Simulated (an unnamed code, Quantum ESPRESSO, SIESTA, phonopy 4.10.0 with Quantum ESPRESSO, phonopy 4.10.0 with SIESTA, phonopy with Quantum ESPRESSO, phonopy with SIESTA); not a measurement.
**SbH3 (Pm-3m): what a setting does to phonons from forces**

Aim: how the phonons of SbH3 (Pm-3m) from displaced cells move with one setting.

Method: DFT LDA, plane waves, GBRV ultrasoft pseudopotentials (first level), in Quantum ESPRESSO 7.5.

Most raw output is cut from this account.

The structure was built from a prototype and need not be the compound's stable phase.

## (1) Set-up

Symmetry: Pm-3m, No. 221, cubic system. Conventional cell: a = 4.268 Å, b = 4.268 Å, c = 4.268 Å, α = 90.00°, β = 90.00°, γ = 90.00°. Nearest to Sb lie 6 H at 2.13 Å. Nearest to H lie 2 Sb at 2.13 Å. Farther neighbours are not listed.

## (2) A first look

A cheap run with smearing and empty bands tells whether the crystal has a gap, which sets the smearing width and the k meshes later on.

This step: DFT LDA, scalar-relativistic, plane waves, PAW; PAW set soft_1 (unnamed code).

The input, input.yaml:

```yaml
crystal:
  lattice:
    - [4.268, 0.0, 0.0]
    - [0.0, 4.268, 0.0]
    - [0.0, 0.0, 4.268]
  atoms:
    - { symbol: Sb, position: [0.0, 0.0, 0.0] }
    - { symbol: H, position: [0.5, 0.0, 0.0] }
    - { symbol: H, position: [0.0, 0.5, 0.0] }
    - { symbol: H, position: [0.0, 0.0, 0.5] }
kpoints:
  mp_grid: { grid: [4, 4, 4] }
hamiltonian:
  xc: lda
  pseudopotentials: { kind: paw, paw: { folder: soft_1 }, xc_functional: pbe }
scf:
  occupations: { method: gaussian, width: 0.1 }
output:
  forces: true
  stress: true
  eigenvalues: true
```

Command:

```console
$ dft run input.yaml --threads 4 --pin off --max-ram 9216MiB --backend cpu --events-out ev --progress --plain --runs-dir out
```

It took 0.41 s on 4 threads of Arm Neoverse V1, shared host; peak memory 0.28 GiB.

Numbers from this step:

* pressure: -6.249 GPa
* volume per atom: 19.44 Å³
* gap on the k-mesh: 0 eV

No gap opens on this mesh, so smearing is kept; the start stands at -6.2 GPa.

## (3) Relaxing the cell, Quantum ESPRESSO LDA

A level has its own equilibrium cell, which is sought here; levels that aren't relaxed below take the first one's cell. Plane waves with GBRV ultrasoft potentials: the basis doesn't move with the atoms and converges with the cutoff.

This step: DFT LDA, plane waves, GBRV ultrasoft pseudopotentials (Quantum ESPRESSO 7.5).

The input, relax.py:

```python
import os
import numpy as np
from ase.io import read, write
from ase.calculators.espresso import Espresso, EspressoProfile
from ase.constraints import FixSymmetry
from ase.optimize import BFGS
from ase.filters import FrechetCellFilter

def calculator(label):
    return Espresso(profile=EspressoProfile(command='mpirun -n 4 pw.x -nk 4', pseudo_dir=os.path.abspath('pseudo')), directory=label,
                    pseudopotentials={'Sb': 'Sb.upf', 'H': 'H.upf'}, kpts=(10, 10, 10),
                    input_data=dict(ecutwfc=54.0, ecutrho=324.0, occupations='smearing', smearing='fd', degauss=0.00735, conv_thr=1e-10,
                                    mixing_beta=0.7, electron_maxstep=200, tprnfor=True, tstress=True, disk_io='none'))

atoms = read('POSCAR')
atoms.set_constraint(FixSymmetry(atoms, symprec=1e-3))
atoms.calc = calculator('relax')
opt = BFGS(FrechetCellFilter(atoms), trajectory='relax.traj')
if not opt.run(fmax=0.002, steps=80):
    raise RuntimeError('relaxation not converged')
print('cell', atoms.cell.cellpar().round(4), 'volume per atom', round(atoms.get_volume() / len(atoms), 4))
```

The input, POSCAR:

```
Sb H 
 1.0000000000000000
     4.2679999999999998    0.0000000000000000    0.0000000000000000
     0.0000000000000000    4.2679999999999998    0.0000000000000000
     0.0000000000000000    0.0000000000000000    4.2679999999999998
 Sb  H  
   1   3
Direct
  0.0000000000000000  0.0000000000000000  0.0000000000000000
  0.5000000000000000  0.0000000000000000  0.0000000000000000
  0.0000000000000000  0.5000000000000000  0.0000000000000000
  0.0000000000000000  0.0000000000000000  0.5000000000000000
```

Command:

```console
$ python relax.py
```

Step by step:

```csv
step,energy less that of the first step (eV),volume (Å³)
1,0.0000,77.75
2,-0.0287,77.06
3,-0.3640,66.33
4,-0.4038,60.76
5,-0.4063,61.86
6,-0.4063,61.79
```

```csv
"conventional cell, symmetrised",before,after,change
a (Å),4.268,3.953,-7.4 %
b (Å),4.268,3.953,-7.4 %
c (Å),4.268,3.953,-7.4 %
volume (Å³/atom),19.44,15.45,-20.5 %
```

Final coordinates:

```
CELL_PARAMETERS angstrom
3.95337 0.00000 0.00000
0.00000 3.95337 0.00000
0.00000 0.00000 3.95337
ATOMIC_POSITIONS crystal
Sb 0.00000 0.00000 0.00000
H 0.50000 0.00000 0.00000
H 0.00000 0.50000 0.00000
H 0.00000 0.00000 0.50000
```

Numbers from this step:

```yaml
volume_per_atom: 15.45 Å³
```

The cutoff is raised for this step, since the stress converges more slowly than the forces and a low one would shrink the cell.

## (4) Forces on displaced atoms, Quantum ESPRESSO LDA (own cell)

At the zone centre all cells move alike, so single atoms of the unit cell are moved, by 0.02 Å along the few directions that symmetry leaves unlike. A plane-wave run of another program serves as the yardstick of the series.

The input, forces.py:

```python
import os
import numpy as np
from ase.io import read, write
from ase.calculators.espresso import Espresso, EspressoProfile
from glob import glob

def calculator(label):
    return Espresso(profile=EspressoProfile(command='mpirun -n 4 pw.x -nk 4', pseudo_dir=os.path.abspath('pseudo')), directory=label,
                    pseudopotentials={'Sb': 'Sb.upf', 'H': 'H.upf'}, kpts=(10, 10, 10),
                    input_data=dict(ecutwfc=40.0, ecutrho=240.0, occupations='smearing', smearing='fd', degauss=0.00735, conv_thr=1e-10,
                                    mixing_beta=0.7, electron_maxstep=200, tprnfor=True, tstress=False, disk_io='none'))

forces = []
for name in sorted(glob('POSCAR-*')):
    atoms = read(name, format='vasp')
    atoms.calc = calculator(name.replace('POSCAR', 'disp'))
    forces.append(atoms.get_forces())
    print(name, 'energy', round(atoms.get_potential_energy(), 6), 'eV  largest force', round(float(abs(forces[-1]).max()), 5), 'eV/A', flush=True)
np.save('forces.npy', np.array(forces))
```

The input, POSCAR:

```
Sb H 
 1.0000000000000000
     3.9533672999999991    0.0000000000000000    0.0000000000000000
     0.0000000000000000    3.9533672999999991    0.0000000000000000
     0.0000000000000000    0.0000000000000000    3.9533672999999991
 Sb  H  
   1   3
Direct
  0.0000000000000000  0.0000000000000000  0.0000000000000000
  0.5000000000000000  0.0000000000000000  0.0000000000000000
  0.0000000000000000  0.5000000000000000  0.0000000000000000
  0.0000000000000000  0.0000000000000000  0.5000000000000000
```

The input, displace.py:

```python
import phonopy
from phonopy.interface.calculator import read_crystal_structure, write_supercells_with_displacements

cell, info = read_crystal_structure('POSCAR', interface_mode='vasp')
ph = phonopy.Phonopy(cell, supercell_matrix=[1, 1, 1], primitive_matrix='P')
ph.generate_displacements(distance=0.02)
write_supercells_with_displacements('vasp', ph.supercell, ph.supercells_with_displacements)
ph.save('phonopy_disp.yaml')
print(len(ph.supercells_with_displacements), 'displaced supercells of', len(ph.supercell), 'atoms')
```

Command:

```console
$ python displace.py
$ python forces.py
```

The largest force components lie between 0.10 and 0.14 eV/Å. The forces are taken at 40 Ry, well under the cutoff of the relaxation, so they carry a larger basis error.

## (5) From forces to phonons, Quantum ESPRESSO LDA (own cell)

Forces over shifts give the constants, symmetry fills in the rest, and the drift of the forces is removed so that the acoustic modes vanish at Γ.

The input, phonons.py:

```python
import numpy as np
import phonopy

ph = phonopy.load('phonopy_disp.yaml', produce_fc=False, is_nac=False)
f = np.load('forces.npy')
ph.forces = f - f.mean(axis=1, keepdims=True)
ph.produce_force_constants()
ph.symmetrize_force_constants()
ph.run_qpoints([[0, 0, 0]])
print('THz', np.round(ph.qpoints.frequencies[0], 3))
ph.set_irreps([0, 0, 0], degeneracy_tolerance=0.05)
ph.show_irreps()
```

Command:

```console
$ python phonons.py
```

Numbers from this step:

```
highest optical zone-centre mode (no LO-TO term) : 576.0 cm⁻¹
lowest optical zone-centre mode                  : -1338 cm⁻¹
```

No LO-TO term; unit eigenvectors of the mass-weighted matrix. Modes at Γ, with each element's share of the kinetic energy (negative means imaginary):

```csv
mode,frequency (cm⁻¹),symmetry,Sb %,H %
1,-1338.0,T1u,1,99
2,-1338.0,T1u,1,99
3,-1338.0,T1u,1,99
4,0.0,T1u,98,2
5,0.0,T1u,98,2
6,0.0,T1u,98,2
7,556.0,T2u,0,100
8,556.0,T2u,0,100
9,556.0,T2u,0,100
10,576.0,T1u,1,99
11,576.0,T1u,1,99
12,576.0,T1u,1,99
```

Displacements in mode 2 (-1338.0 cm⁻¹), the largest set to 1:
```
Sb1  0.00  0.00 -0.01
H2   0.00  0.00  0.04
H3   0.00  0.02  0.04
H4   0.00  0.00  1.00
```

Displacements in mode 9 (556.0 cm⁻¹), the largest set to 1:
```
Sb1  0.00  0.00  0.00
H2   0.00  0.45  1.00
H3   0.14  0.00 -1.00
H4  -0.14 -0.45  0.00
```

The lowest optical mode at Γ is imaginary, 1338i cm⁻¹.

## (6) Displaced cells, basis TZP

Each added shell lets the density follow the moving atom better, at a higher cost. Strictly confined atomic orbitals (TZP) keep the basis small; forces then carry an error of the basis and a ripple from the real-space grid.

This step: DFT LDA, numerical atomic orbitals (TZP), PseudoDojo norm-conserving pseudopotentials converted to PSML (SIESTA 5.4.2).

The input, forces.py:

```python
import os
import numpy as np
from ase.io import read, write
from ase.units import Rydberg
from ase.calculators.siesta import Siesta
from ase.calculators.siesta.parameters import Species
from glob import glob

def calculator(label):
    return Siesta(label='siesta', directory=label, command='mpirun -n 4 siesta < PREFIX.fdf > PREFIX.out', xc='PW92', basis_set='TZP',
                  energy_shift=0.02 * Rydberg, mesh_cutoff=800 * Rydberg, spin='non-polarized', pseudo_path=os.path.abspath('pseudo'), symlink_pseudos=True,
                  species=[Species(symbol=e, basis_set='TZP', pseudopotential=e + '.psml') for e in ['Sb', 'H']],
                  fdf_arguments={'kgrid.MonkhorstPack': ['10 0 0 0.0', '0 10 0 0.0', '0 0 10 0.0'], 'SCF.DM.Tolerance': 1e-6, 'MaxSCFIterations': 200, 'SCF.MustConverge': True,
                                 'ElectronicTemperature': '0.1 eV', 'SCF.Mixer.Weight': 0.2, 'SCF.Mixer.History': 8, 'Diag.ParallelOverK': True,
                                 'Grid.CellSampling': ['0.5 0.5 0.0', '0.5 0.0 0.5', '0.0 0.5 0.5']})

forces = []
for name in sorted(glob('POSCAR-*')):
    atoms = read(name, format='vasp')
    atoms.calc = calculator(name.replace('POSCAR', 'disp'))
    forces.append(atoms.get_forces())
    print(name, 'energy', round(atoms.get_potential_energy(), 6), 'eV  largest force', round(float(abs(forces[-1]).max()), 5), 'eV/A', flush=True)
np.save('forces.npy', np.array(forces))
```

POSCAR is that of step 4.

displace.py is that of step 4.

Command:

```console
$ python displace.py
$ python forces.py
```

The largest force components lie between 0.12 and 0.17 eV/Å.

## (7) Force constants by phonopy, basis TZP

phonons.py is that of step 5.

Command:

```console
$ python phonons.py
```

The highest optical mode goes from 576 cm⁻¹ in the first run to 584 cm⁻¹ in the same cell.

## (8) The two compared: Quantum ESPRESSO LDA GBRV ultrasoft 40 (own cell) and SIESTA LDA TZP

Both runs label their modes, so like is set beside like.

Worked out from the results:

```
root-mean-square difference : 52.09 cm⁻¹
largest difference          : 89.2 cm⁻¹
```

Optical modes, paired by symmetry label. Frequencies side by side, by row:

```csv
q (reciprocal lattice),mode,Quantum ESPRESSO LDA GBRV ultrasoft 40 (own cell) (cm⁻¹),SIESTA LDA TZP (cm⁻¹)
0 0 0,1,-1338,-1427
0 0 0,2,-1338,-1427
0 0 0,3,-1338,-1427
0 0 0,7,556,567.2
0 0 0,8,556,567.2
0 0 0,9,556,567.2
0 0 0,10,576,583.5
0 0 0,11,576,583.5
0 0 0,12,576,583.5
```

The largest difference on the solved modes is 89.2 cm⁻¹, 6.7 % of the first level's largest frequency in size, on a mode that goes from 1338i to 1427i cm⁻¹.

## (9) Forces on displaced atoms, basis SZ

Strictly confined atomic orbitals (SZ) keep the basis small; forces then carry an error of the basis and a ripple from the real-space grid.

This step: DFT LDA, numerical atomic orbitals (SZ), PseudoDojo norm-conserving pseudopotentials converted to PSML (SIESTA 5.4.2).

forces.py: that of step 6 with these lines changed.

```diff
@@ -9,5 +9,5 @@
 def calculator(label):
-    return Siesta(label='siesta', directory=label, command='mpirun -n 4 siesta < PREFIX.fdf > PREFIX.out', xc='PW92', basis_set='TZP',
+    return Siesta(label='siesta', directory=label, command='mpirun -n 4 siesta < PREFIX.fdf > PREFIX.out', xc='PW92', basis_set='SZ',
                   energy_shift=0.02 * Rydberg, mesh_cutoff=800 * Rydberg, spin='non-polarized', pseudo_path=os.path.abspath('pseudo'), symlink_pseudos=True,
-                  species=[Species(symbol=e, basis_set='TZP', pseudopotential=e + '.psml') for e in ['Sb', 'H']],
+                  species=[Species(symbol=e, basis_set='SZ', pseudopotential=e + '.psml') for e in ['Sb', 'H']],
                   fdf_arguments={'kgrid.MonkhorstPack': ['10 0 0 0.0', '0 10 0 0.0', '0 0 10 0.0'], 'SCF.DM.Tolerance': 1e-6, 'MaxSCFIterations': 200, 'SCF.MustConverge': True,
```

POSCAR is that of step 6.

displace.py is that of step 6.

Command:

```console
$ python displace.py
$ python forces.py
```

The largest force components lie between 0.064 and 0.088 eV/Å.

## (10) From forces to phonons, basis SZ

phonons.py is that of step 7.

Command:

```console
$ python phonons.py
```

The highest optical mode goes from 576.0 cm⁻¹ in the first run to 574.4 cm⁻¹ in the same cell.

## (11) Side by side: Quantum ESPRESSO LDA GBRV ultrasoft 40 (own cell) and SIESTA LDA SZ

Numbers from this step:

```
root-mean-square difference : 219.5 cm⁻¹
largest difference          : 372.8 cm⁻¹
```

Optical modes, paired by symmetry label. Frequencies side by side, by row:

```csv
q (reciprocal lattice),mode,Quantum ESPRESSO LDA GBRV ultrasoft 40 (own cell) (cm⁻¹),SIESTA LDA SZ (cm⁻¹)
0 0 0,1,-1338,-965.3
0 0 0,2,-1338,-965.3
0 0 0,3,-1338,-965.3
0 0 0,7,556,481.4
0 0 0,8,556,481.4
0 0 0,9,556,481.4
0 0 0,10,576,574.4
0 0 0,11,576,574.4
0 0 0,12,576,574.4
```

The largest difference on the solved modes is 372.8 cm⁻¹, 28 % of the first level's largest frequency in size, on a mode that goes from 1338i to 965i cm⁻¹.

## (12) Forces on displaced atoms, basis SZP

Strictly confined atomic orbitals (SZP) keep the basis small; forces then carry an error of the basis and a ripple from the real-space grid.

This step: DFT LDA, numerical atomic orbitals (SZP), PseudoDojo norm-conserving pseudopotentials converted to PSML (SIESTA 5.4.2).

forces.py: that of step 9 with these lines changed.

```diff
@@ -9,5 +9,5 @@
 def calculator(label):
-    return Siesta(label='siesta', directory=label, command='mpirun -n 4 siesta < PREFIX.fdf > PREFIX.out', xc='PW92', basis_set='SZ',
+    return Siesta(label='siesta', directory=label, command='mpirun -n 4 siesta < PREFIX.fdf > PREFIX.out', xc='PW92', basis_set='SZP',
                   energy_shift=0.02 * Rydberg, mesh_cutoff=800 * Rydberg, spin='non-polarized', pseudo_path=os.path.abspath('pseudo'), symlink_pseudos=True,
-                  species=[Species(symbol=e, basis_set='SZ', pseudopotential=e + '.psml') for e in ['Sb', 'H']],
+                  species=[Species(symbol=e, basis_set='SZP', pseudopotential=e + '.psml') for e in ['Sb', 'H']],
                   fdf_arguments={'kgrid.MonkhorstPack': ['10 0 0 0.0', '0 10 0 0.0', '0 0 10 0.0'], 'SCF.DM.Tolerance': 1e-6, 'MaxSCFIterations': 200, 'SCF.MustConverge': True,
```

POSCAR is that of step 9.

displace.py is that of step 9.

Command:

```console
$ python displace.py
$ python forces.py
```

The largest force components lie between 0.084 and 0.12 eV/Å.

## (13) From forces to phonons, basis SZP

phonons.py is that of step 10.

Command:

```console
$ python phonons.py
```

The highest optical mode goes from 576 cm⁻¹ in the first run to 456 cm⁻¹ in the same cell.

## (14) The two compared: Quantum ESPRESSO LDA GBRV ultrasoft 40 (own cell) and SIESTA LDA SZP

Worked out from the results:

* root-mean-square difference: 153.6 cm⁻¹
* largest difference: 171.5 cm⁻¹

Optical modes, paired by symmetry label. Frequencies side by side, by row:

```csv
q (reciprocal lattice),mode,Quantum ESPRESSO LDA GBRV ultrasoft 40 (own cell) (cm⁻¹),SIESTA LDA SZP (cm⁻¹)
0 0 0,1,-1338,-1167
0 0 0,2,-1338,-1167
0 0 0,3,-1338,-1167
0 0 0,7,556,392
0 0 0,8,556,392
0 0 0,9,556,392
0 0 0,10,576,455.8
0 0 0,11,576,455.8
0 0 0,12,576,455.8
```

The largest difference on the solved modes is 171.5 cm⁻¹, 13 % of the first level's largest frequency in size, on a mode that goes from 1338i to 1167i cm⁻¹.

## (15) Displaced cells, basis DZ

Strictly confined atomic orbitals (DZ) keep the basis small; forces then carry an error of the basis and a ripple from the real-space grid.

This step: DFT LDA, numerical atomic orbitals (DZ), PseudoDojo norm-conserving pseudopotentials converted to PSML (SIESTA 5.4.2).

forces.py: that of step 12 with these lines changed.

```diff
@@ -9,5 +9,5 @@
 def calculator(label):
-    return Siesta(label='siesta', directory=label, command='mpirun -n 4 siesta < PREFIX.fdf > PREFIX.out', xc='PW92', basis_set='SZP',
+    return Siesta(label='siesta', directory=label, command='mpirun -n 4 siesta < PREFIX.fdf > PREFIX.out', xc='PW92', basis_set='DZ',
                   energy_shift=0.02 * Rydberg, mesh_cutoff=800 * Rydberg, spin='non-polarized', pseudo_path=os.path.abspath('pseudo'), symlink_pseudos=True,
-                  species=[Species(symbol=e, basis_set='SZP', pseudopotential=e + '.psml') for e in ['Sb', 'H']],
+                  species=[Species(symbol=e, basis_set='DZ', pseudopotential=e + '.psml') for e in ['Sb', 'H']],
                   fdf_arguments={'kgrid.MonkhorstPack': ['10 0 0 0.0', '0 10 0 0.0', '0 0 10 0.0'], 'SCF.DM.Tolerance': 1e-6, 'MaxSCFIterations': 200, 'SCF.MustConverge': True,
```

POSCAR is that of step 12.

displace.py is that of step 12.

Command:

```console
$ python displace.py
$ python forces.py
```

The largest force components lie between 0.11 and 0.15 eV/Å.

## (16) Force constants by phonopy, basis DZ

phonons.py is that of step 13.

Command:

```console
$ python phonons.py
```

The highest optical mode goes from 576 cm⁻¹ in the first run to 443 cm⁻¹ in the same cell.

## (17) Side by side: Quantum ESPRESSO LDA GBRV ultrasoft 40 (own cell) and SIESTA LDA DZ

Numbers from this step:

| Item | Value |
| --- | --- |
| root-mean-square difference | 149.1 cm⁻¹ |
| largest difference | 220.8 cm⁻¹ |

Optical modes, paired by symmetry label. Frequencies side by side, by row:

```csv
q (reciprocal lattice),mode,Quantum ESPRESSO LDA GBRV ultrasoft 40 (own cell) (cm⁻¹),SIESTA LDA DZ (cm⁻¹)
0 0 0,1,-1338,-1324
0 0 0,2,-1338,-1324
0 0 0,3,-1338,-1324
0 0 0,7,556,335.1
0 0 0,8,556,335.1
0 0 0,9,556,335.1
0 0 0,10,576,442.7
0 0 0,11,576,442.7
0 0 0,12,576,442.7
```

The largest difference on the solved modes is 220.8 cm⁻¹, 17 % of the first level's largest frequency in size, on a mode that goes from 556 to 335 cm⁻¹.

[end of part 1 of 2]

[Host names and launcher messages were left out of these logs when they were recorded.]

[Logs are printed without paths, hosts, clocks, repeated set-up lines and the standing remarks that a program may print on its own settings, such as how far it seeks lower states.]

[Hosts, paths, dates, database ids (printed as entryN), source tags and the programs' standing remarks are cut or masked in the printed files.]
